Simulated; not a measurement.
# Scatterers in a linear Ti chain, part 7 of 7

Which defect blocks the current most, and in which spin?

DFT PBE, plane waves, PAW; relaxation of a chain's period (the session's first sound run).

So far, conductance of the junction (G₀): step 4 (the open system, 12 atoms, defect one atom moved sideways, not relaxed) 1.88; step 7 (the open system, 13 atoms, defect H placed at the side, bridge site) 0.608; step 10 (transmission, 12 atoms, defect one Ti replaced by Rh) 0.930.

### 12. The same system on other settings

This step: DFT PBEsol, plane waves, PAW; transmission of a junction in a chain; changed: hamiltonian.xc = "pbesol", kpoints.mp_grid.grid = [1, 1, 6].

System of this step: linear Ti chain, one atom moved sideways, not relaxed. The cell holds 12 atoms: 12 Ti. Cell: a = 7.500 Å, b = 7.500 Å, c = 31.569 Å, α = 90.0°, β = 90.0°, γ = 90.0°. Regions: held atoms, 8 atoms (8 Ti); free atoms, 4 atoms (4 Ti). Vacuum lies along a and b. The structure's axis is c.

The atoms of the transmission run (one atom moved sideways, not relaxed) are kept and the input is varied, to see whether the result depends on it. The ELF is not written this time.

File input.yaml:

```yaml
crystal:
  lattice:
    - [7.5, 0.0, 0.0]
    - [0.0, 7.5, 0.0]
    - [0.0, 0.0, 31.5688978395]
  atoms:
    - { symbol: Ti, position: [0.5, 0.5, 0.0], spin: 1.94 }
    - { symbol: Ti, position: [0.5, 0.5, 0.083333333], spin: 1.94 }
    - { symbol: Ti, position: [0.5, 0.5, 0.166666667], spin: 1.94 }
    - { symbol: Ti, position: [0.5, 0.5, 0.25], spin: 1.94 }
    - { symbol: Ti, position: [0.5, 0.5, 0.333333333], spin: 1.94 }
    - { symbol: Ti, position: [0.5, 0.5, 0.416666667], spin: 1.94 }
    - { symbol: Ti, position: [0.606666667, 0.5, 0.5], spin: 1.94 }
    - { symbol: Ti, position: [0.5, 0.5, 0.583333333], spin: 1.94 }
    - { symbol: Ti, position: [0.5, 0.5, 0.666666667], spin: 1.94 }
    - { symbol: Ti, position: [0.5, 0.5, 0.75], spin: 1.94 }
    - { symbol: Ti, position: [0.5, 0.5, 0.833333333], spin: 1.94 }
    - { symbol: Ti, position: [0.5, 0.5, 0.916666667], spin: 1.94 }
magnetization:
  spin_polarized: true
kpoints:
  mp_grid: { grid: [1, 1, 6] }
scf:
  occupations: { method: fermi_dirac, width: 0.05 }
hamiltonian:
  xc: pbesol
output:
  transmission:
    e_range: [-2, 2]
    de: 0.035
    kmesh: [1, 1]
    reduced_basis: true
    leads: [[11, 0]]
  dos: { projected: true, e_range: [-4, 3] }
  write_potential: true
  write_density: true
  volumetric_format: npy
```

The run is started by

```console
dft run input.yaml --threads 4 --pin off --max-ram 8192MiB --backend cpu --events-out ev --progress --plain --runs-dir out
```

Numbers of over 12 decimals in the logs are rounded to 6 here.

What it wrote:

```text
[...]
Crystal: 12 atoms, lattice volume = 1775.751 Å³
Basis set: ecut = 420 eV, 34681 PW (Γ)
Bands: 101, of which v1, the nominal top of the filled ones, is band 72 counted from 1 (71 counted from 0)
Symmetry: 4 space group operations
[...]
k-points: 4 of 6
[...]
Starting moments: Σ|m| = 23.28 μB on 12 of 12 sites
[...]
SCF iter   1: F=—  HF=-29632.784332 eV  |F-HF|=—  |Δ(HF+E_count)|=         —  Δρ=1.76e-2 (↑1.76e-2 ↓6.67e-3)  dr2=1.88e1  dr2_m=1.02e0  M=30.890 μB ∫|m|=30.890 μB  β_m=0.30  ethr=3.10e-3  ⟨swp⟩=8.4  Hψ=3489  notcnv=0
[...]
SCF iter  24: F=-29639.015883 eV  HF=-29639.015883 eV  |F-HF|=2.80e-8  |Δ(HF+E_count)|=   2.42e-9  Δρ=6.91e-7 (↑6.91e-7 ↓9.07e-8)  dr2=3.10e-8  dr2_m=1.92e-9  M=36.194 μB ∫|m|=36.194 μB  ethr=1.50e-11  ⟨swp⟩=8.9  Hψ=3508  notcnv=0
SCF 1 converged in 24 iterations: F = -29639.015883 eV  dr2 = 3.10e-8
[...]
transmission: 80 of 480 steps passed
transmission: 120 of 480 steps passed
[...]
transmission: 480 of 480 steps passed
Bands: 118, of which v1, the nominal top of the filled ones, is band 72 counted from 1 (71 counted from 0)
Symmetry: 2 space group operations
[...]
SCF iter   4: F=—  HF=-29639.007810 eV  |F-HF|=—  |Δ(HF+E_count)|=   9.05e-4  Δρ=2.37e-4 (↑2.37e-4 ↓2.78e-5)  dr2=7.48e-3  dr2_m=2.16e-4  M=36.194 μB ∫|m|=36.194 μB  ethr=6.94e-7  ⟨swp⟩=1.0  Hψ=2575  notcnv=0
[...]
SCF converged after 24 iterations
Magnetization: 36.1939 μB (90.0969 up, 53.9031 down)
Absolute magnetization: 36.1939 μB (∫|ρ↑−ρ↓|)
[...]
Per-site moments (μB) at R_I (Å): [(1.937563, 1.085181), (1.935531, 1.085181), (1.935013, 1.085181), (1.936939, 1.085181), (1.930775, 1.085181), (1.922026, 1.085181), (2.002772, 1.134248), (1.922026, 1.085181), (1.930775, 1.085181), (1.936939, 1.085181), (1.935013, 1.085181), (1.935531, 1.085181)]
Free energy (F): -29639.015883 eV
[...]
Internal energy: -29638.806310 eV  (E = F + TS)
E sigma→0 (E₀):  -29638.911097 eV
Entropy (-TS):   -0.209573 eV (-17.464 meV/atom)
Fermi energy:    -1.314004 eV
[...]
--- Band table (eV; the first three rows and the last of 8) ---
  k-point 0 ↑: bands = [... 68 lower, -2.0893, -2.0542, -1.9054, -1.8855, -1.8293, -1.8156, -1.7220, -1.6743, ... 42 higher]
  k-point 1 ↑: bands = [... 68 lower, -2.1514, -1.9864, -1.9762, -1.9118, -1.8301, -1.8133, -1.7428, -1.7143, ... 42 higher]
  k-point 2 ↑: bands = [... 68 lower, -2.1307, -2.0525, -2.0443, -1.9623, -1.8989, -1.7336, -1.7334, -1.7140, ... 42 higher]
  k-point 3 ↓: bands = [... 68 lower, -0.3542, -0.2939, -0.2748, -0.2465, -0.0288, 0.0014, 0.0240, 0.0465, ... 42 higher]
--- Transmission ---
  basis      : 497 plane waves across, 40 finite elements along
  points     : 1, standing for a mesh of 1 x 1
[...]
filled         : 26.7 meV under the level at which it is neutral
    channels       : 6.000000e0 up, 1.000000e0 down
[...]
junction   : crystal 0 to crystal 0, 0.62 to 29.56 Å
    transmission   : 2.637744e0 up, 9.996482e-1 down
[...]
conductance    : 2.5611e14 S/m² at 300 K (2.5621e14 on every other energy)
[...]
resistance     : 5.1354e-6 Ω µm² beyond half of each lead's own
```

The job ended after 6.3 min (4 threads of Intel Xeon Platinum 8488C (Sapphire Rapids), shared host; peak memory 5.2 GiB; 23 min of CPU time).

This step gave:

- energy at zero smearing: -29638.9111 eV
- total moment: 36.19 μB
- absolute moment: 36.19 μB
- transmission at the energy nearest the Fermi level, spin up: 2.638
- transmission at the energy nearest the Fermi level, spin down: 0.9996
- step of the lead's Hamiltonian: 7.4 meV
- conductance of the junction: 1.859 G₀

Transmission against energy, zero at the Fermi level:

| energy (eV) | spin up | spin down |
| --- | --- | --- |
| -2.000 | 0.998 | 0 |
| -1.895 | 0.999 | 0 |
| -1.790 | 0.999 | 0 |
| -1.685 | 1.000 | 0.749 |
| -1.615 | 1.000 | 0.872 |
| -1.510 | 1.02 | 0.938 |
| -1.405 | 1.15 | 0.968 |
| -1.300 | 1.31 | 0.985 |
| -1.195 | 2.09 | 0.995 |
| -1.090 | 2.67 | 0.999 |
| -0.985 | 3.13 | 1.000 |
| -0.915 | 3.36 | 0.999 |
| -0.810 | 3.63 | 0.998 |
| -0.705 | 3.79 | 0.997 |
| -0.600 | 3.89 | 0.997 |
| -0.495 | 3.93 | 0.997 |
| -0.390 | 3.06 | 0.997 |
| -0.355 | 3.87 | 0.998 |
| -0.285 | 3.16 | 0.998 |
| -0.215 | 4.68 | 0.999 |
| -0.180 | 5.24 | 0.999 |
| -0.110 | 3.47 | 0.999 |
| -0.005 | 2.64 | 1.000 |
| 0.100 | 2.75 | 1.000 |
| 0.205 | 3.26 | 1 |
| 0.310 | 4.25 | 1.000 |
| 0.415 | 3.62 | 1.000 |
| 0.485 | 3.26 | 1.80 |
| 0.590 | 2.57 | 2.33 |
| 0.695 | 2.37 | 2.72 |
| 0.800 | 2.00 | 3.05 |
| 0.905 | 1.23 | 3.37 |
| 1.010 | 0.133 | 3.65 |
| 1.115 | 0.196 | 3.79 |
| 1.185 | 0.103 | 3.83 |
| 1.290 | 0.00653 | 3.84 |
| 1.360 | 0.00385 | 4.67 |
| 1.395 | 0.0157 | 4.64 |
| 1.500 | 0.0845 | 4.69 |
| 1.605 | 0.189 | 4.70 |
| 1.640 | 0.232 | 4.91 |
| 1.710 | 0.342 | 3.75 |
| 1.815 | 1.50 | 3.19 |
| 1.885 | 1.76 | 3.22 |

The open channels of the lead by energy, zero at the Fermi level:

| energy (eV) | spin up | spin down |
| --- | --- | --- |
| -2.000 | 1 | 0 |
| -1.790 | 1 | 0 |
| -1.615 | 1 | 1 |
| -1.405 | 3 | 1 |
| -1.195 | 4 | 1 |
| -0.985 | 4 | 1 |
| -0.810 | 4 | 1 |
| -0.600 | 4 | 1 |
| -0.390 | 5 | 1 |
| -0.215 | 6 | 1 |
| -0.005 | 6 | 1 |
| 0.205 | 6 | 1 |
| 0.415 | 6 | 2 |
| 0.590 | 5 | 4 |
| 0.800 | 4 | 4 |
| 1.010 | 1 | 4 |
| 1.185 | 1 | 4 |
| 1.395 | 1 | 5 |
| 1.605 | 1 | 6 |
| 1.815 | 3 | 6 |

It took 6.3 min against 4.7 min for the run it varies, and the conductance is 1.86 G₀ against 1.88 G₀.

Side by side:

| quantity | this run | the run it varies | difference |
| --- | --- | --- | --- |
| total moment (μB) | 36.194 | 35.915 | 0.279 |
| absolute moment (μB) | 36.194 | 35.915 | 0.279 |
| transmission at the energy nearest the Fermi level, spin up | 2.6377 | 2.7711 | -0.133 |
| transmission at the energy nearest the Fermi level, spin down | 0.99965 | 0.99975 | -9.7e-5 |
| conductance of the junction (G₀) | 1.8593 | 1.8839 | -0.0245 |

### 13. Results

| Item | Value |
| --- | --- |
| conductance of the perfect wire | 3.50 G₀ |
| conductance, one atom moved sideways, not relaxed | 1.88 G₀ |
| thermopower, one atom moved sideways, not relaxed | -4.41 μV/K |
| spin polarisation of T at the Fermi level, one atom moved sideways, not relaxed | 47.1 % |
| conductance, H placed at the side, bridge site | 0.608 G₀ |
| thermopower, H placed at the side, bridge site | -2.34 μV/K |
| spin polarisation of T at the Fermi level, H placed at the side, bridge site | 56.8 % |
| conductance, one Ti replaced by Rh | 0.930 G₀ |
| thermopower, one Ti replaced by Rh | -3.53 μV/K |
| spin polarisation of T at the Fermi level, one Ti replaced by Rh | 22.2 % |

In words: The lowest conductance comes with H placed at the side, bridge site (0.608 G₀) and the highest with one atom moved sideways, not relaxed (1.88 G₀). With one atom moved sideways, not relaxed, 55 % of the conductance of that run's own lead (3.45 G₀) is left. With H placed at the side, bridge site, 18 % of the conductance of that run's own lead (3.47 G₀) is left, so it blocks most of the current. With one Ti replaced by Rh, 27 % of the conductance of that run's own lead (3.44 G₀) is left. Transport is coherent and elastic here: the atoms are frozen, so scattering by vibrations plays no part. With H placed at the side, bridge site several atoms of the wire itself moved far in the relaxation, so the changed stretch between the held leads may scatter as well as the defect. Adsorbates are named by the site where they were placed; the distances after each relaxation show where they ended. The free region is short: held atoms still bear up to 0.7 eV/Å after a relaxation, and in that cell it isn't centred on the defect. No search over magnetic orders was made; another may lie lower. In 2 runs the program finds the step of the lead's Hamiltonian too large, so longer leads may change the transmission. For the perfect chain only parallel moments were started; its antiparallel and spiral orders were not tested. The program marked the mesh across the current as unconverged: one point across may be too few, as where atoms come near their images or a face has no vacuum. The lead's cell of one atom keeps the chain straight and evenly spaced; a zigzag or dimerised form may lie lower.

[Logs are printed without paths, hosts, clocks, repeated set-up lines and the standing remarks that a program may print on its own settings, such as how far it seeks lower states.]

[Hosts, paths, dates, database ids (printed as entryN), source tags and the programs' standing remarks are cut or masked in the printed files.]
